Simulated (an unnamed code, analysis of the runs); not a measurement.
# Scatterers in a linear Zn chain, part 4 of 5

Aim: how strongly do single defects scatter electrons in this chain?

unnamed code; DFT LDA, plane waves, PAW; relaxation of a chain's period (the session's first sound run).

So far, conductance of the junction (G₀): step 4 (transmission between the leads, 14 atoms) 1.05; step 7 (16 atoms, defect HH set into the chain) 0.515.

**9. Relaxing the junction, 14 atoms**

This step: DFT LDA, plane waves, PAW; relaxation of a junction in a chain, ends held (unnamed code).

System of this step: linear Zn chain, two Zn replaced by Pb, 3 periods apart. The cell holds 14 atoms: 12 Zn and 2 Pb. Cell: a = 7.500 Å, b = 7.500 Å, c = 35.111 Å, α = 90.0°, β = 90.0°, γ = 90.0°. Regions: held atoms, 8 atoms (8 Zn); free atoms, 6 atoms (4 Zn and 2 Pb). Vacuum lies along a and b. The structure's axis is c.

6 atoms at the defect are free to relax, while 8 stay where the perfect chain has them, so that the ends still repeat as a lead.

The input, input.yaml:

```yaml
crystal:
  lattice:
    - [7.5, 0.0, 0.0]
    - [0.0, 7.5, 0.0]
    - [0.0, 0.0, 35.1107432221]
  atoms:
    - { symbol: Zn, position: [0.5, 0.5, 0.0] }
    - { symbol: Zn, position: [0.5, 0.5, 0.069670868] }
    - { symbol: Zn, position: [0.5, 0.5, 0.139341735] }
    - { symbol: Zn, position: [0.5, 0.5, 0.209012603] }
    - { symbol: Zn, position: [0.5, 0.5, 0.278683471] }
    - { symbol: Zn, position: [0.5, 0.5, 0.348354338] }
    - { symbol: Pb, position: [0.5, 0.5, 0.424177169] }
    - { symbol: Zn, position: [0.5, 0.5, 0.5] }
    - { symbol: Zn, position: [0.5, 0.5, 0.569670868] }
    - { symbol: Pb, position: [0.5, 0.5, 0.645493699] }
    - { symbol: Zn, position: [0.5, 0.5, 0.721316529] }
    - { symbol: Zn, position: [0.5, 0.5, 0.790987397] }
    - { symbol: Zn, position: [0.5, 0.5, 0.860658265] }
    - { symbol: Zn, position: [0.5, 0.5, 0.930329132] }
kpoints:
  mp_grid: { grid: [1, 1, 2] }
scf:
  occupations: { method: fermi_dirac, width: 0.05 }
hamiltonian:
  xc: lda
relax:
  constraints: [{ sites: [0, 1, 2, 3, 10, 11, 12, 13] }]
  f_tol: 0.03
  max_steps: 40
```

The run is started by

```bash
> dft run input.yaml --threads 4 --pin off --max-ram 8192MiB --backend cpu --events-out ev --progress --plain --runs-dir out
```

Numbers of over 12 decimals in the logs are rounded to 6 here.

Log:

```text
Warning: crystal.symmetry: narrowed to the stabiliser of the relax constraints — unitary ops 16 → 8; lowered at sites 4, 5, 10, 11 (the operations that carried what is held of a site onto what its image site leaves free; the constrained walk keeps no symmetry that its constraints do not admit)
[...]
Crystal: 14 atoms, lattice volume = 1974.979 Å³
Basis set: ecut = 420 eV, 38621 PW (Γ)
Bands: 104, of which v1, the nominal top of the filled ones, is band 86 counted from 1 (85 counted from 0)
Symmetry: 8 space group operations
k-points: 2
[...]
SCF iter   1: F=—  HF=-62138.552231 eV  |F-HF|=—  |Δ(HF+E_count)|=         —  Δρ=3.90e-3  dr2=1.04e1  ethr=1.77e-3  ⟨swp⟩=12.5  Hψ=1196  notcnv=0  defer=1
[...]
SCF iter  12: F=-62138.035921 eV  HF=-62138.035937 eV  |F-HF|=1.56e-5  |Δ(HF+E_count)|=   1.96e-6  Δρ=8.97e-6  dr2=1.76e-5  ethr=1.31e-8  ⟨swp⟩=4.5  Hψ=614  notcnv=0
SCF 1 converged in 12 iterations: F = -62138.035921 eV  dr2 = 1.76e-5
[...]
relax step   1: F+E_penalty+E_count = -62138.03592094 eV  Δ(F+E_penalty+E_count) = +0.000e0 eV  max|allowed force component| = 2.113e-1 eV/Å  Δτ_max = 0.0000 Å  (12 SCF iters, dr2 threshold 2.25e-5 eV, accepted)
[...]
SCF iter   8: F=-62138.048393 eV  HF=-62138.048395 eV  |F-HF|=1.71e-6  |Δ(HF+E_count)|=   9.27e-7  Δρ=7.35e-6  dr2=2.48e-6  ethr=1.62e-9  ⟨swp⟩=5.0  Hψ=802  notcnv=0
SCF 2 converged in 8 iterations: F = -62138.048393 eV  dr2 = 2.48e-6
relax step   2: F+E_penalty+E_count = -62138.04839343 eV  Δ(F+E_penalty+E_count) = -1.247e-2 eV  max|allowed force component| = 1.049e-1 eV/Å  Δτ_max = 0.0463 Å  (8 SCF iters, dr2 threshold 2.79e-6 eV, accepted)
SCF iter   1: F=—  HF=-62138.058909 eV  |F-HF|=—  |Δ(HF+E_count)|=         —  Δρ=8.63e-4  dr2=7.84e-2  ethr=1.89e-4  ⟨swp⟩=6.5  Hψ=626  notcnv=0  defer=2
[...]
SCF iter  12: F=-62138.053812 eV  HF=-62138.053812 eV  |F-HF|=3.59e-8  |Δ(HF+E_count)|=   4.15e-8  Δρ=7.55e-7  dr2=5.18e-8  ethr=5.81e-11  ⟨swp⟩=3.0  Hψ=874  notcnv=0
SCF 3 converged in 12 iterations: F = -62138.053812 eV  dr2 = 5.18e-8
[...]
relax step   3: F+E_penalty+E_count = -62138.05381233 eV  Δ(F+E_penalty+E_count) = -5.419e-3 eV  max|allowed force component| = 3.714e-2 eV/Å  Δτ_max = 0.0587 Å  (12 SCF iters, accepted)
SCF iter   1: F=—  HF=-62138.054309 eV  |F-HF|=—  |Δ(HF+E_count)|=         —  Δρ=1.79e-4  dr2=1.62e-2  ethr=5.20e-6  ⟨swp⟩=4.0  Hψ=455  notcnv=0  defer=2
[...]
SCF iter   8: F=-62138.053890 eV  HF=-62138.053890 eV  |F-HF|=7.32e-8  |Δ(HF+E_count)|=   1.51e-9  Δρ=1.67e-6  dr2=6.20e-8  ethr=5.81e-11  ⟨swp⟩=5.0  Hψ=753  notcnv=0
SCF 4 converged in 8 iterations: F = -62138.053890 eV  dr2 = 6.20e-8
relax step   4: F+E_penalty+E_count = -62138.05388968 eV  Δ(F+E_penalty+E_count) = -7.735e-5 eV  max|allowed force component| = 1.409e-2 eV/Å  Δτ_max = 0.0085 Å  (8 SCF iters, accepted)
SCF converged after 8 iterations
Free energy (F): -62138.053890 eV
[...]
Internal energy: -62137.798252 eV  (E = F + TS)
E sigma→0 (E₀):  -62137.926071 eV
Entropy (-TS):   -0.255637 eV (-18.260 meV/atom)
Fermi energy:    -1.549220 eV
[...]
--- Forces (eV/Å), atoms counted from 1 ---
  atom   1  Zn    -0.00000000     0.00000000    -0.00337870
  atom   2  Zn     0.00000000     0.00000000    -0.00802256
  atom   3  Zn    -0.00000000     0.00000000     0.00516946
  atom   4  Zn     0.00000000     0.00000000     0.36539851
  atom   5  Zn    -0.00000000     0.00000000    -0.00110444
  atom   6  Zn    -0.00000000     0.00000000     0.00123384
  atom   7  Pb    -0.00000000     0.00000000     0.00008369
  atom   8  Zn    -0.00000000     0.00000000     0.00067218
  atom   9  Zn    -0.00000000     0.00000000    -0.01409220
  atom  10  Pb    -0.00000000     0.00000000     0.01212500
  atom  11  Zn    -0.00000000     0.00000000    -0.04925507
  atom  12  Zn    -0.00000000     0.00000000    -0.21333144
  atom  13  Zn     0.00000000     0.00000000    -0.07828559
  atom  14  Zn     0.00000000     0.00000000    -0.01718126
  max |Σ_I F_I| component: 3.14e-5 eV/Å
--- Relaxed structure (4 steps of the walk, 4 accepted, 0 SCFs on fresh bases) ---
  F+E_penalty+E_count = -62138.05388968 eV   max|allowed force component| = 1.409e-2 eV/Å
  atoms:
    - { symbol: Zn, position: [0.5, 0.5, -1.428571427819492e-10] }
    - { symbol: Zn, position: [0.5, 0.5, 0.069671] }
    - { symbol: Zn, position: [0.5, 0.5, 0.139342] }
    - { symbol: Zn, position: [0.5, 0.5, 0.209013] }
    - { symbol: Zn, position: [0.5, 0.5, 0.280912] }
    - { symbol: Zn, position: [0.5, 0.5, 0.351226] }
    - { symbol: Pb, position: [0.5, 0.5, 0.427304] }
    - { symbol: Zn, position: [0.5, 0.5, 0.502482] }
    - { symbol: Zn, position: [0.5, 0.5, 0.570496] }
    - { symbol: Pb, position: [0.5, 0.5, 0.645486] }
    - { symbol: Zn, position: [0.5, 0.5, 0.721317] }
    - { symbol: Zn, position: [0.5, 0.5, 0.790987] }
    - { symbol: Zn, position: [0.5, 0.5, 0.860658] }
    - { symbol: Zn, position: [0.5, 0.5, 0.930329] }
```

Elapsed: 18 s, on 4 threads of Intel Xeon Platinum 8488C (Sapphire Rapids), shared host; peak memory 2.4 GiB; 70 s of CPU time.

Relaxation path:

| step | energy less that of the first step (eV) | largest force component (eV/Å) |
| --- | --- | --- |
| 1 | 0.0000 | 0.2113 |
| 2 | -0.0125 | 0.1049 |
| 3 | -0.0179 | 0.0371 |
| 4 | -0.0180 | 0.0141 |

The atoms that moved most (Å):

```csv
atom,dx,dy,dz,length
Pb7,0.000,0.000,0.110,0.110
Zn6,0.000,0.000,0.101,0.101
Zn8,0.000,0.000,0.087,0.087
Zn5,0.000,0.000,0.078,0.078
Zn9,0.000,0.000,0.029,0.029
```

The relaxed structure:

```cif
data_structure
_symmetry_space_group_name_H-M 'P 1'
_symmetry_Int_Tables_number 1
_cell_length_a 7.5000
_cell_length_b 7.5000
_cell_length_c 35.1107
_cell_angle_alpha 90.000
_cell_angle_beta 90.000
_cell_angle_gamma 90.000
_cell_volume 1974.98
loop_
_atom_site_label
_atom_site_type_symbol
_atom_site_fract_x
_atom_site_fract_y
_atom_site_fract_z
_atom_site_occupancy
Zn1 Zn 0.50000 0.50000 0.00000 1
Zn2 Zn 0.50000 0.50000 0.06967 1
Zn3 Zn 0.50000 0.50000 0.13934 1
Zn4 Zn 0.50000 0.50000 0.20901 1
Zn5 Zn 0.50000 0.50000 0.28091 1
Zn6 Zn 0.50000 0.50000 0.35123 1
Pb7 Pb 0.50000 0.50000 0.42730 1
Zn8 Zn 0.50000 0.50000 0.50248 1
Zn9 Zn 0.50000 0.50000 0.57050 1
Pb10 Pb 0.50000 0.50000 0.64549 1
Zn11 Zn 0.50000 0.50000 0.72132 1
Zn12 Zn 0.50000 0.50000 0.79099 1
Zn13 Zn 0.50000 0.50000 0.86066 1
Zn14 Zn 0.50000 0.50000 0.93033 1
```

This step gave:

```
energy at zero smearing : -62137.9261 eV
```

The largest force component on a free atom ends at 0.014 eV/Å, under the limit of 0.03. The first Pb ends nearest to Zn at 2.64 Å and Zn at 2.67 Å.

**10. The open system, 14 atoms**

This step: DFT LDA, plane waves, PAW; transmission of a junction in a chain (unnamed code).

The transmission is computed for this geometry in the same way.

The input, input.yaml:

```yaml
crystal:
  lattice:
    - [7.5, 0.0, 0.0]
    - [0.0, 7.5, 0.0]
    - [0.0, 0.0, 35.1107432221]
  atoms:
    - { symbol: Zn, position: [0.5, 0.5, -1.0e-10] }
    - { symbol: Zn, position: [0.5, 0.5, 0.0696708679] }
    - { symbol: Zn, position: [0.5, 0.5, 0.1393417354] }
    - { symbol: Zn, position: [0.5, 0.5, 0.2090126029] }
    - { symbol: Zn, position: [0.5, 0.5, 0.2809115647] }
    - { symbol: Zn, position: [0.5, 0.5, 0.3512264696] }
    - { symbol: Pb, position: [0.5, 0.5, 0.4273037116] }
    - { symbol: Zn, position: [0.5, 0.5, 0.5024824531] }
    - { symbol: Zn, position: [0.5, 0.5, 0.5704960379] }
    - { symbol: Pb, position: [0.5, 0.5, 0.6454862566] }
    - { symbol: Zn, position: [0.5, 0.5, 0.7213165294] }
    - { symbol: Zn, position: [0.5, 0.5, 0.7909873969] }
    - { symbol: Zn, position: [0.5, 0.5, 0.8606582649] }
    - { symbol: Zn, position: [0.5, 0.5, 0.9303291324] }
kpoints:
  mp_grid: { grid: [1, 1, 4] }
scf:
  occupations: { method: fermi_dirac, width: 0.05 }
hamiltonian:
  xc: lda
output:
  transmission:
    e_range: [-2, 2]
    de: 0.035
    kmesh: [1, 1]
    reduced_basis: true
    leads: [[13, 0]]
  dos: { projected: true, e_range: [-4, 3] }
  write_potential: true
  write_density: true
  volumetric_format: npy
```

Log:

```text
[...]
Crystal: 14 atoms, lattice volume = 1974.979 Å³
Basis set: ecut = 420 eV, 38621 PW (Γ)
Bands: 104, of which v1, the nominal top of the filled ones, is band 86 counted from 1 (85 counted from 0)
Symmetry: 8 space group operations
[...]
k-points: 3 of 4 (time reversal used)
[...]
SCF iter   1: F=—  HF=-62138.515869 eV  |F-HF|=—  |Δ(HF+E_count)|=         —  Δρ=4.03e-3  dr2=1.11e1  ethr=1.77e-3  ⟨swp⟩=12.3  Hψ=1786  notcnv=0
[...]
SCF iter  18: F=-62138.064632 eV  HF=-62138.064632 eV  |F-HF|=4.80e-8  |Δ(HF+E_count)|=   2.05e-8  Δρ=9.99e-7  dr2=6.29e-8  ethr=5.81e-11  ⟨swp⟩=12.3  Hψ=1229  notcnv=0
SCF 1 converged in 18 iterations: F = -62138.064632 eV  dr2 = 6.29e-8
[...]
transmission: 45 of 270 steps passed
transmission: 90 of 270 steps passed
[...]
transmission: 270 of 270 steps passed
WARN: The output density's exchange-correlation potential varies sharply where the density is thin. Do not read a vacuum level from v_tot or v_xc, or from such a field of the output density. On a cell that repeats whose density bears no net charge and no dipole along the vacuum's axis use v_es (v_loc + v_h of the components); under efield.dipole_correction with no amplitude use v_es + v_field, which holds any externa [...]
SCF converged after 18 iterations
Free energy (F): -62138.064632 eV
[...]
Internal energy: -62137.816786 eV  (E = F + TS)
E sigma→0 (E₀):  -62137.940709 eV
Entropy (-TS):   -0.247846 eV (-17.703 meV/atom)
Fermi energy:    -1.551495 eV
[...]
--- Band table (eV) ---
  k-point 0: bands = [... 82 lower, -2.9793, -1.6576, -1.6111, -1.6111, -1.4860, -1.4860, -1.3716, -1.3716, ... 14 higher]
  k-point 1: bands = [... 82 lower, -2.6117, -1.8540, -1.6104, -1.6104, -1.4897, -1.4897, -1.3662, -1.3662, ... 14 higher]
  k-point 2: bands = [... 82 lower, -2.2624, -2.1798, -1.6097, -1.6097, -1.4932, -1.4932, -1.3611, -1.3611, ... 14 higher]
--- Transmission ---
  basis      : 497 plane waves across, 45 finite elements along
  points     : 1, standing for a mesh of 1 x 1
[...]
filled         : 37.8 meV under the level at which it is neutral
    channels       : 1.000000e0 a spin
[...]
junction   : crystal 0 to crystal 0, -0.53 to 32.14 Å
    transmission   : 4.624688e-1 a spin
[...]
conductance    : 6.0517e13 S/m² at 300 K (6.1498e13 on every other energy)
[...]
resistance     : 1.0069e-2 Ω µm² beyond half of each lead's own
```

Run time: 43 s. Hardware: 4 threads; peak memory 2.6 GiB.

This step gave:

```
energy at zero smearing                                      : -62137.9407 eV
transmission at the energy nearest the Fermi level, one spin : 0.4625
step of the lead's Hamiltonian                               : 95 meV
conductance of the junction                                  : 0.4393 G₀
```

The transmission, one spin by energy, zero at the Fermi level:

```
energy (eV)  transmission, one spin
      -2.00                   0.995
      -1.90                   0.997
      -1.79                   0.997
      -1.69                   0.998
      -1.58                   0.997
      -1.48                   0.997
      -1.37                   0.996
      -1.23                   0.994
      -1.12                   0.993
      -1.02                   0.990
      -0.92                   0.988
      -0.81                   0.983
      -0.70                   0.975
      -0.60                   0.963
      -0.49                   0.942
      -0.39                   0.908
      -0.28                   0.852
      -0.18                   0.761
      -0.07                   0.612
      -0.01                   0.462
       0.07                   0.251
       0.17                  0.0120
       0.28                 0.00589
       0.38                 0.00504
       0.48                 0.00563
       0.59                 0.00726
       0.69                  0.0101
       0.80                  0.0146
       0.91                  0.0216
       1.01                  0.0327
       1.11                  0.0501
       1.22                  0.0773
       1.36                   0.470
       1.47                   0.918
       1.57                    1.22
       1.68                    1.51
       1.78                    1.90
       1.89                    2.42
       1.99                    2.90
```

The open channels of the lead, one spin by energy, zero at the Fermi level:

```csv
energy (eV),"open channels of the lead, one spin"
-2.00,1
-1.90,1
-1.79,1
-1.69,1
-1.58,1
-1.48,1
-1.37,1
-1.23,1
-1.12,1
-1.02,1
-0.92,1
-0.81,1
-0.70,1
-0.60,1
-0.49,1
-0.39,1
-0.28,1
-0.18,1
-0.07,1
-0.01,1
0.07,1
0.17,2
0.28,2
0.38,2
0.48,2
0.59,2
0.69,2
0.80,2
0.91,2
1.01,2
1.11,2
1.22,2
1.36,3
1.47,3
1.57,3
1.68,3
1.78,3
1.89,3
1.99,3
```

Projected DOS an atom over height of the atomic layer and energy from the Fermi level. Layers: Zn Zn Zn Zn Zn Pb Zn Zn Pb Zn Zn Zn Zn Zn (hydrogen named only where alone); broadened by a Gaussian of 0.15 eV, since few k-points sample the long cell.

Ten even steps from '_' (0.00 states/eV) to '@' (6.13 states/eV), each cell a mean:
```
____________________________
____________________________
____________________________
____________________________
__________..____..__________
__________@@____@@__________
__________@@____@@__________
__________..____..__________
____________________________
____________________________
____________________________
____________________________
____________________________
____________________________
____________________________
____________________________
____________________________
____________________________
____________________________
____________________________
____________________________
____________________________
```
Columns: height of the atomic layer (Å) from 2.45 to 35.1 (not evenly spaced); rows upwards: energy from the Fermi level (eV) from -3.98 to 1.47.

The conductance is 0.439 G₀, with 1 channel a spin open in the lead. The lead's Hamiltonian steps by 95.0 meV, which the program calls too much for a lead. The largest term of the program's error estimate is 111 %.

**11. Conductance and thermopower from T(E), 14 atoms**

This step: Landauer integrals over the computed T(E), interpolated linearly between its energies (analysis of the runs above).

This step gave:

| Item | Value |
| --- | --- |
| conductance at 300 K, interpolated from T(E) | 0.4368 G₀ |
| thermopower at 300 K | 42.48 μV/K |
| Lorenz number over L0 | 0.8695 |

T(E) held rigid; rough near sharp steps of T(E). Table of conductance at 300 K by shift of the leads' level:

| shift of the leads' level (eV) | conductance at 300 K (G₀) |
| --- | --- |
| -1.65 | 0.997 |
| -1.55 | 0.997 |
| -1.45 | 0.996 |
| -1.40 | 0.996 |
| -1.30 | 0.995 |
| -1.20 | 0.994 |
| -1.10 | 0.992 |
| -1.05 | 0.991 |
| -0.95 | 0.989 |
| -0.85 | 0.985 |
| -0.75 | 0.979 |
| -0.65 | 0.969 |
| -0.60 | 0.962 |
| -0.50 | 0.942 |
| -0.40 | 0.910 |
| -0.30 | 0.859 |
| -0.20 | 0.777 |
| -0.15 | 0.719 |
| -0.05 | 0.553 |
| 0.05 | 0.299 |
| 0.15 | 0.0558 |
| 0.20 | 0.0176 |
| 0.30 | 0.00600 |
| 0.40 | 0.00521 |
| 0.50 | 0.00592 |
| 0.60 | 0.00760 |
| 0.65 | 0.00885 |
| 0.75 | 0.0124 |
| 0.85 | 0.0179 |
| 0.95 | 0.0263 |
| 1.05 | 0.0392 |
| 1.10 | 0.0482 |
| 1.20 | 0.0760 |
| 1.30 | 0.211 |
| 1.40 | 0.647 |
| 1.45 | 0.850 |
| 1.55 | 1.16 |
| 1.65 | 1.45 |

T(E) held rigid; rough near sharp steps of T(E). The thermopower at 300 K by shift of the leads' level:

```csv
shift of the leads' level (eV),thermopower at 300 K (μV/K)
-1.6,0.0220
-1.4,0.0694
-1.2,0.107
-1.0,0.188
-0.8,0.447
-0.6,1.20
-0.4,3.27
-0.2,9.78
0.0,42.5
0.2,190
0.4,-1.60
0.6,-21.4
0.8,-27.1
1.0,-29.5
1.2,-49.9
1.4,-49.2
1.6,-15.9
```

The two levels move by half the bias each and T(E) is held rigid. Table of current from the zero-bias T(E) by bias:

```csv
bias (V),current from the zero-bias T(E) (μA)
0.000,0
0.100,3.36
0.200,6.57
0.300,9.61
0.400,12.6
0.500,15.8
0.600,19.1
0.700,22.5
0.800,26.0
0.900,29.6
1.000,33.2
1.100,36.9
1.200,40.6
1.300,44.4
1.400,48.2
1.500,52.0
1.600,55.9
1.700,59.8
1.800,63.7
1.900,67.6
2.000,71.5
```

The thermopower is 42.5 μV/K. The Lorenz ratio is 0.87, where the Wiedemann-Franz law gives 1. Moving the level by up to 0.1 eV either way gives 19 to 114 μV/K.

(Part 4 of 5 ends here.)

[Logs are printed without paths, hosts, clocks, repeated set-up lines and the standing remarks that a program may print on its own settings, such as how far it seeks lower states.]

[Hosts, paths, dates, database ids (printed as entryN), source tags and the programs' standing remarks are cut or masked in the printed files.]
